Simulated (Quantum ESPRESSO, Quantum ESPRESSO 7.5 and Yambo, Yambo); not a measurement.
## Quasiparticle gap of BiSCl (1T monolayer (Janus)) in Yambo

Aim: the G0W0 gap of BiSCl (1T monolayer (Janus)) on PBE with spin-orbit coupling, step by step.

Main program and level: Quantum ESPRESSO 7.5 and Yambo 5.3.0; PBE and many-body steps on it, plane waves.

**1. Starting point**

The cell holds 3 atoms: 1 Bi, 1 S and 1 Cl. Its edges and angles: a = 4.067 Å, b = 4.067 Å, c = 15.000 Å, α = 90.0°, β = 90.0°, γ = 120.0°. Vacuum lies along c.

The structure was relaxed with PBE. The runs that relaxed it are not among those shown.

**2. Ground state**

This step: Quantum ESPRESSO 7.5; DFT, PBE with spin-orbit coupling, plane waves, norm-conserving pseudopotentials.

The ground-state density comes first.

Contents of pw.in:

```
&control
  calculation = 'scf'
  prefix = 'x'
  outdir = 'o'
  pseudo_dir = 'pseudo'
/
&system
  ibrav = 0
  nat = 3
  ntyp = 3
  ecutwfc = 76.0
  nbnd = 46
  force_symmorphic = .true.
  noncolin = .true.
  lspinorb = .true.
/
&electrons
  conv_thr = 1e-10
  electron_maxstep = 80
  mixing_beta = 0.5
/
ATOMIC_SPECIES
  Bi 208.98 Bi.upf
  S 32.06 S.upf
  Cl 35.45 Cl.upf
CELL_PARAMETERS angstrom
  4.0666786881 -0.0000000000 0.0000000000
  -2.0333393440 3.5218470529 0.0000000000
  0.0000000000 0.0000000000 15.0000000000
ATOMIC_POSITIONS crystal
  Bi 0.0000000000 0.0000000000 0.5075045682
  S 0.3333333333 0.6666666667 0.6025945724
  Cl 0.6666666667 0.3333333333 0.3899008594
K_POINTS automatic
  9 9 1 0 0 0
```

On the command line:

```console
$ OMP_NUM_THREADS=1 mpirun -n 4 pw.x -nk 4 -in pw.in > pw.out
```

The log of the run:

```text
Program PWSCF v.7.5 starts

     This program is part of the open-source Quantum ESPRESSO suite
     for quantum simulation of materials; please cite
         "P. Giannozzi et al., J. Phys.:Condens. Matter 21 395502 (2009);
         "P. Giannozzi et al., J. Phys.:Condens. Matter 29 465901 (2017);
         "P. Giannozzi et al., J. Chem. Phys. 152 154105 (2020);
     in publications or presentations arising from this work. More details at
     Message from routine setup:
     using ibrav=0 with symmetry is DISCOURAGED, use correct ibrav instead

     G-vector sticks info

     bravais-lattice index     =            0
     lattice parameter (alat)  =       7.6849  a.u.
     unit-cell volume          =    1449.7670 (a.u.)^3
     number of atoms/cell      =            3
     number of atomic types    =            3
     number of electrons       =        36.00
     number of Kohn-Sham states=           46
     kinetic-energy cutoff     =      76.0000  Ry
     charge density cutoff     =     304.0000  Ry
     scf convergence threshold =      1.0E-10
     mixing beta               =       0.5000
     number of iterations used =            8  plain     mixing
     Exchange-correlation= PBE
                           (   1   4   3   4   0   0   0)
     Non magnetic calculation with spin-orbit

     celldm(1)=   7.684909  celldm(2)=   0.000000  celldm(3)=   0.000000
     celldm(4)=   0.000000  celldm(5)=   0.000000  celldm(6)=   0.000000

     crystal axes: (cart. coord. in units of alat)
               a(1) = (   1.000000  -0.000000   0.000000 )
               a(2) = (  -0.500000   0.866025   0.000000 )
               a(3) = (   0.000000   0.000000   3.688514 )

     reciprocal axes: (cart. coord. in units 2 pi/alat)
               b(1) = (  1.000000  0.577350 -0.000000 )
               b(2) = (  0.000000  1.154701 -0.000000 )
               b(3) = ( -0.000000 -0.000000  0.271112 )
     Pseudo is Norm-conserving + core correction, Zval = 23.0
     Generated using ONCVPSP code by D. R. Hamann
     Using radial grid of 1562 points, 10 beta functions with:
     Pseudo is Norm-conserving + core correction, Zval =  6.0
     Generated using ONCVPSP code by D. R. Hamann
     Using radial grid of 1146 points, 10 beta functions with:
     Pseudo is Norm-conserving + core correction, Zval =  7.0
     Generated using ONCVPSP code by D. R. Hamann
     Using radial grid of 1028 points, 10 beta functions with:
     Bi               23.00   208.98000     Bi( 1.00)
     S                 6.00    32.06000     S ( 1.00)
     Cl                7.00    35.45000     Cl( 1.00)

      6 Sym. Ops. (no inversion) found

   Cartesian axes

     site n.     atom                  positions (alat units)
         1        Bi     tau(   1) = (   0.0000000   0.0000000   1.8719375  )
         2        S      tau(   2) = (  -0.0000000   0.5773503   2.2226783  )
         3        Cl     tau(   3) = (   0.5000000   0.2886751   1.4381547  )

     number of k points=    12
                       cart. coord. in units 2pi/alat
        k(    1) = (   0.0000000   0.0000000   0.0000000), wk =   0.0123457
        k(    2) = (   0.0000000   0.1283001   0.0000000), wk =   0.0740741
        k(    3) = (   0.0000000   0.2566001   0.0000000), wk =   0.0740741
        k(    4) = (   0.0000000   0.3849002   0.0000000), wk =   0.0740741
        k(    5) = (   0.0000000   0.5132002   0.0000000), wk =   0.0740741
        k(    6) = (   0.1111111   0.1924501   0.0000000), wk =   0.0740741
        k(    7) = (   0.1111111   0.3207501   0.0000000), wk =   0.1481481
        k(    8) = (   0.1111111   0.4490502   0.0000000), wk =   0.1481481
        k(    9) = (   0.1111111   0.5773503   0.0000000), wk =   0.0740741
        k(   10) = (   0.2222222   0.3849002   0.0000000), wk =   0.0740741
        k(   11) = (   0.2222222   0.5132002   0.0000000), wk =   0.1481481
        k(   12) = (   0.3333333   0.5773503   0.0000000), wk =   0.0246914

     Dense  grid:   129805 G-vectors     FFT dimensions: (  45,  45, 160)

     Initial potential from superposition of free atoms

     starting charge      35.9989, renormalised to      36.0000
     Starting wfcs are   42 randomized atomic wfcs +    4 random wfcs

     per-process dynamical memory:   240.4 Mb

     Self-consistent Calculation

     iteration #  1     ecut=    76.00 Ry     beta= 0.50

     Threshold (ethr) on eigenvalues was too large:
     Diagonalizing with lowered threshold

     total energy              =    -519.92410886 Ry
     estimated scf accuracy    <       0.22267886 Ry

     iteration #  2     ecut=    76.00 Ry     beta= 0.50

     total energy              =    -519.95601511 Ry
     estimated scf accuracy    <       0.19406603 Ry

     iteration #  3     ecut=    76.00 Ry     beta= 0.50

     total energy              =    -519.98820007 Ry
     estimated scf accuracy    <       0.11712800 Ry

     iteration #  4     ecut=    76.00 Ry     beta= 0.50

     total energy              =    -520.00281488 Ry
     estimated scf accuracy    <       0.00238552 Ry

     iteration #  5     ecut=    76.00 Ry     beta= 0.50

     total energy              =    -520.00319003 Ry
     estimated scf accuracy    <       0.00021609 Ry

     iteration #  6     ecut=    76.00 Ry     beta= 0.50

     total energy              =    -520.00321701 Ry
     estimated scf accuracy    <       0.00001478 Ry

     iteration #  7     ecut=    76.00 Ry     beta= 0.50

     total energy              =    -520.00321897 Ry
     estimated scf accuracy    <       0.00000082 Ry

     iteration #  8     ecut=    76.00 Ry     beta= 0.50

     total energy              =    -520.00321925 Ry
     estimated scf accuracy    <       0.00000005 Ry

     iteration #  9     ecut=    76.00 Ry     beta= 0.50

     total energy              =    -520.00321927 Ry
     estimated scf accuracy    <       0.00000001 Ry

     iteration # 10     ecut=    76.00 Ry     beta= 0.50

     total energy              =    -520.00321927 Ry
     estimated scf accuracy    <          4.4E-10 Ry

     iteration # 11     ecut=    76.00 Ry     beta= 0.50

     total energy              =    -520.00321927 Ry
     estimated scf accuracy    <          1.5E-10 Ry

     iteration # 12     ecut=    76.00 Ry     beta= 0.50

     End of self-consistent calculation

          k = 0.0000 0.0000 0.0000 ( 16255 PWs)   bands (ev):

  -154.0556-154.0556-110.6448-110.6448 -86.0165 -86.0165 -86.0095 -86.0095
   -25.6438 -25.6438 -25.6411 -25.6411 -22.6679 -22.6679 -22.6562 -22.6562
   -22.6501 -22.6501 -16.1540 -16.1540 -14.3668 -14.3668  -9.7240  -9.7240
    -3.9153  -3.9153  -3.5551  -3.5551  -3.5123  -3.5123  -3.0435  -3.0435
    -2.7971  -2.7971  -2.2441  -2.2441  -0.6692  -0.6692   1.2027   1.2027
     2.0876   2.0876   4.3086   4.3086   4.7752   4.7752

          k = 0.0000 0.1283 0.0000 ( 16269 PWs)   bands (ev):

  -154.0556-154.0556-110.6448-110.6448 -86.0165 -86.0165 -86.0096 -86.0096
   -25.6433 -25.6432 -25.6414 -25.6405 -22.6682 -22.6662 -22.6552 -22.6548
   -22.6515 -22.6511 -16.0997 -16.0963 -14.2931 -14.2822  -9.8458  -9.8349
    -4.3646  -4.1210  -3.8522  -3.7520  -3.6017  -3.6008  -3.1802  -3.1747
    -2.9316  -2.9168  -2.0403  -1.9991  -0.4813  -0.1963   1.3030   1.4465
     2.1022   2.1150   4.5043   4.5093   4.8622   4.8772

          k = 0.0000 0.2566 0.0000 ( 16225 PWs)   bands (ev):

  -154.0556-154.0556-110.6448-110.6448 -86.0165 -86.0165 -86.0096 -86.0096
   -25.6433 -25.6425 -25.6400 -25.6393 -22.6702 -22.6661 -22.6552 -22.6547
   -22.6494 -22.6478 -15.9547 -15.9485 -14.0672 -14.0468 -10.1996 -10.1868
    -5.0693  -4.8309  -4.2104  -4.1829  -3.9343  -3.9311  -3.2281  -3.1606
    -3.0109  -3.0031  -2.0622  -2.0015   0.1062   0.1461   1.7754   1.8311
     2.4509   2.4615   4.8433   4.8478   5.1305   5.1497

          k = 0.0000 0.3849 0.0000 ( 16194 PWs)   bands (ev):

     [... further k-points ...]

     highest occupied, lowest unoccupied level (ev):    -1.9376   -0.6692

!    total energy              =    -520.00321927 Ry
     estimated scf accuracy    <          2.0E-11 Ry

     The total energy is the sum of the following terms:
     one-electron contribution =   -1149.71319595 Ry
     hartree contribution      =     561.30154341 Ry
     xc contribution           =     -86.72518692 Ry
     ewald contribution        =     155.13362018 Ry

     convergence has been achieved in  12 iterations

     XML data file, charge density, pseudopotentials, collected wavefunctions

=------------------------------------------------------------------------------=
   JOB DONE.
=------------------------------------------------------------------------------=
```

Wall time 71 s (4 MPI ranks of Intel Xeon 6975P-C (Granite Rapids), shared host); peak memory 1.7 GiB; 4.7 min of CPU time.

This step gave:

```
total energy               : -7075.0042 eV
gap                        : 1.268 eV
k of the valence top       : 0.1111, 0.1111, 0
k of the conduction bottom : 0, 0, 0
least direct gap           : 1.518 eV
```

The gap is indirect, with the least direct gap 0.25 eV higher.

**3. Bands along the symmetry lines**

The cheap functional maps the bands first; the places of the edges decide which points the dearer methods must see.

Contents of pw.in:

```
&control
  calculation = 'bands'
  prefix = 'x'
  outdir = 'o'
  pseudo_dir = 'pseudo'
/
&system
  ibrav = 0
  nat = 3
  ntyp = 3
  ecutwfc = 76.0
  nbnd = 48
  force_symmorphic = .true.
  noncolin = .true.
  lspinorb = .true.
/
&electrons
  conv_thr = 1e-9
  electron_maxstep = 80
  diago_full_acc = .true.
  diago_thr_init = 5e-6
/
ATOMIC_SPECIES
  Bi 208.98 Bi.upf
  S 32.06 S.upf
  Cl 35.45 Cl.upf
CELL_PARAMETERS angstrom
  4.0666786881 -0.0000000000 0.0000000000
  -2.0333393440 3.5218470529 0.0000000000
  0.0000000000 0.0000000000 15.0000000000
ATOMIC_POSITIONS crystal
  Bi 0.0000000000 0.0000000000 0.5075045682
  S 0.3333333333 0.6666666667 0.6025945724
  Cl 0.6666666667 0.3333333333 0.3899008594
K_POINTS crystal
  25
  0.00000000 0.00000000 0.00000000 1
  0.06250000 0.00000000 0.00000000 1
  0.12500000 0.00000000 0.00000000 1
  0.18750000 0.00000000 0.00000000 1
  0.25000000 0.00000000 0.00000000 1
  0.31250000 0.00000000 0.00000000 1
  0.37500000 0.00000000 0.00000000 1
  0.43750000 0.00000000 0.00000000 1
  0.50000000 0.00000000 0.00000000 1
  0.47916667 0.04166667 0.00000000 1
  0.45833333 0.08333333 0.00000000 1
  0.43750000 0.12500000 0.00000000 1
  0.41666666 0.16666666 0.00000000 1
  0.39583333 0.20833333 0.00000000 1
  0.37500000 0.25000000 0.00000000 1
  0.35416666 0.29166666 0.00000000 1
  0.33333333 0.33333333 0.00000000 1
  0.29166666 0.29166666 0.00000000 1
  0.25000000 0.25000000 0.00000000 1
  0.20833333 0.20833333 0.00000000 1
  0.16666666 0.16666666 0.00000000 1
  0.12500000 0.12500000 0.00000000 1
  0.08333333 0.08333333 0.00000000 1
  0.04166667 0.04166667 0.00000000 1
  0.00000000 0.00000000 0.00000000 1
```

The log of the run:

```text
[banner, memory and clock lines left out]
Program PWSCF v.7.5 starts

     Atomic positions and unit cell read from directory:
     o/x.save/

     Message from routine setup:
     using ibrav=0 with symmetry is DISCOURAGED, use correct ibrav instead

     G-vector sticks info

     bravais-lattice index     =            0
     lattice parameter (alat)  =       7.6849  a.u.
     unit-cell volume          =    1449.7670 (a.u.)^3
     number of atoms/cell      =            3
     number of atomic types    =            3
     number of electrons       =        36.00
     number of Kohn-Sham states=           48
     kinetic-energy cutoff     =      76.0000  Ry
     charge density cutoff     =     304.0000  Ry
     Exchange-correlation= PBE
                           (   1   4   3   4   0   0   0)
     Non magnetic calculation with spin-orbit

     celldm(1)=   7.684909  celldm(2)=   0.000000  celldm(3)=   0.000000
     celldm(4)=   0.000000  celldm(5)=   0.000000  celldm(6)=   0.000000

     crystal axes: (cart. coord. in units of alat)
               a(1) = (   1.000000  -0.000000   0.000000 )
               a(2) = (  -0.500000   0.866025   0.000000 )
               a(3) = (   0.000000   0.000000   3.688514 )

     reciprocal axes: (cart. coord. in units 2 pi/alat)
               b(1) = (  1.000000  0.577350 -0.000000 )
               b(2) = (  0.000000  1.154701 -0.000000 )
               b(3) = ( -0.000000 -0.000000  0.271112 )
     Pseudo is Norm-conserving + core correction, Zval = 23.0
     Generated using ONCVPSP code by D. R. Hamann
     Using radial grid of 1562 points, 10 beta functions with:
     Pseudo is Norm-conserving + core correction, Zval =  6.0
     Generated using ONCVPSP code by D. R. Hamann
     Using radial grid of 1146 points, 10 beta functions with:
     Pseudo is Norm-conserving + core correction, Zval =  7.0
     Generated using ONCVPSP code by D. R. Hamann
     Using radial grid of 1028 points, 10 beta functions with:
     Bi               23.00   208.98000     Bi( 1.00)
     S                 6.00    32.06000     S ( 1.00)
     Cl                7.00    35.45000     Cl( 1.00)

      6 Sym. Ops. (no inversion) found

   Cartesian axes

     site n.     atom                  positions (alat units)
         1        Bi     tau(   1) = (   0.0000000   0.0000000   1.8719375  )
         2        S      tau(   2) = (  -0.0000000   0.5773503   2.2226783  )
         3        Cl     tau(   3) = (   0.5000000   0.2886751   1.4381547  )

     number of k points=    25
                       cart. coord. in units 2pi/alat
        k(    1) = (   0.0000000   0.0000000   0.0000000), wk =   0.0400000
        k(    2) = (   0.0625000   0.0360844   0.0000000), wk =   0.0400000
        k(    3) = (   0.1250000   0.0721688   0.0000000), wk =   0.0400000
[...]
[... 13 further rows ...]
        k(   24) = (   0.0416667   0.0721688   0.0000000), wk =   0.0400000
        k(   25) = (   0.0000000   0.0000000   0.0000000), wk =   0.0400000

     Dense  grid:   129805 G-vectors     FFT dimensions: (  45,  45, 160)

     The potential is recalculated from file :
     o/x.save/charge-density

     Starting wfcs are   42 randomized atomic wfcs +    6 random wfcs

     Band Structure Calculation

     End of band structure calculation

          k = 0.0000 0.0000 0.0000 ( 16255 PWs)   bands (ev):

  -154.0555-154.0555-110.6447-110.6447 -86.0164 -86.0164 -86.0095 -86.0095
   -25.6437 -25.6437 -25.6410 -25.6410 -22.6678 -22.6678 -22.6562 -22.6562
   -22.6501 -22.6501 -16.1539 -16.1539 -14.3668 -14.3668  -9.7240  -9.7240
    -3.9152  -3.9152  -3.5551  -3.5551  -3.5123  -3.5123  -3.0435  -3.0435
[...]
k = 0.0625 0.0361 0.0000 ( 16297 PWs)   bands (ev):

  -154.0556-154.0556-110.6447-110.6447 -86.0164 -86.0164 -86.0095 -86.0095
[...]
k = 0.1250 0.0722 0.0000 ( 16281 PWs)   bands (ev):

  -154.0556-154.0556-110.6447-110.6447 -86.0165 -86.0165 -86.0095 -86.0095
[...]
k = 0.0417 0.0722 0.0000 ( 16277 PWs)   bands (ev):

  -154.0555-154.0555-110.6447-110.6447 -86.0164 -86.0164 -86.0095 -86.0095
[...]
k = 0.0000 0.0000 0.0000 ( 16255 PWs)   bands (ev):

  -154.0555-154.0555-110.6447-110.6447 -86.0164 -86.0164 -86.0095 -86.0095
[...]
-2.7971  -2.7971  -2.2441  -2.2441  -0.6692  -0.6692   1.2028   1.2028
     2.0876   2.0876   4.3086   4.3086   4.7752   4.7752   5.8632   5.8632

     XML data file, pseudopotentials, collected wavefunctions
```

Elapsed: 41 s, on 4 MPI ranks; peak memory 1.1 GiB; 2.7 min of CPU time.

Numbers from this step:

```
gap                        : 1.271 eV
k of the valence top       : 0.125, 0.125, 0
k of the conduction bottom : 0, 0, 0
least direct gap           : 1.442 eV
```

The gap is 1.271 eV, +0.002 eV from the run before at this level.

The electronic bands at the labelled points (eV, zero at the top of the highest filled band):

```
  point  band 33  band 34  band 35  band 36  band 37  band 38  band 39  band 40
      Γ    -0.86    -0.86    -0.30    -0.30     1.27     1.27     3.14     3.14
halfway    -1.09    -1.08    -0.19    -0.11     2.15     2.17     3.79     3.90
      M    -1.17    -1.17    -0.67    -0.67     2.48     2.48     4.19     4.19
halfway    -1.15    -1.11    -0.39    -0.35     2.81     2.99     4.22     4.36
      K    -1.15    -1.09    -0.25    -0.25     3.06     3.25     4.31     4.76
halfway    -1.15    -1.11    -0.10    -0.05     2.33     2.59     3.90     3.96
      Γ    -0.86    -0.86    -0.30    -0.30     1.27     1.27     3.14     3.14
```

(Continued in part 2 of 3.)

[Paths, hosts, dates, memory and timing lines, banners, echoed tables and standing remarks are left out of the program output.]

[Logs are printed without paths, hosts, clocks, repeated set-up lines and the standing remarks that a program may print on its own settings, such as how far it seeks lower states.]

[Runs of the session that timed out or met a known fault of the program may be left out.]

[Hosts, paths, dates, database ids (printed as entryN), source tags and the programs' standing remarks are cut or masked in the printed files.]
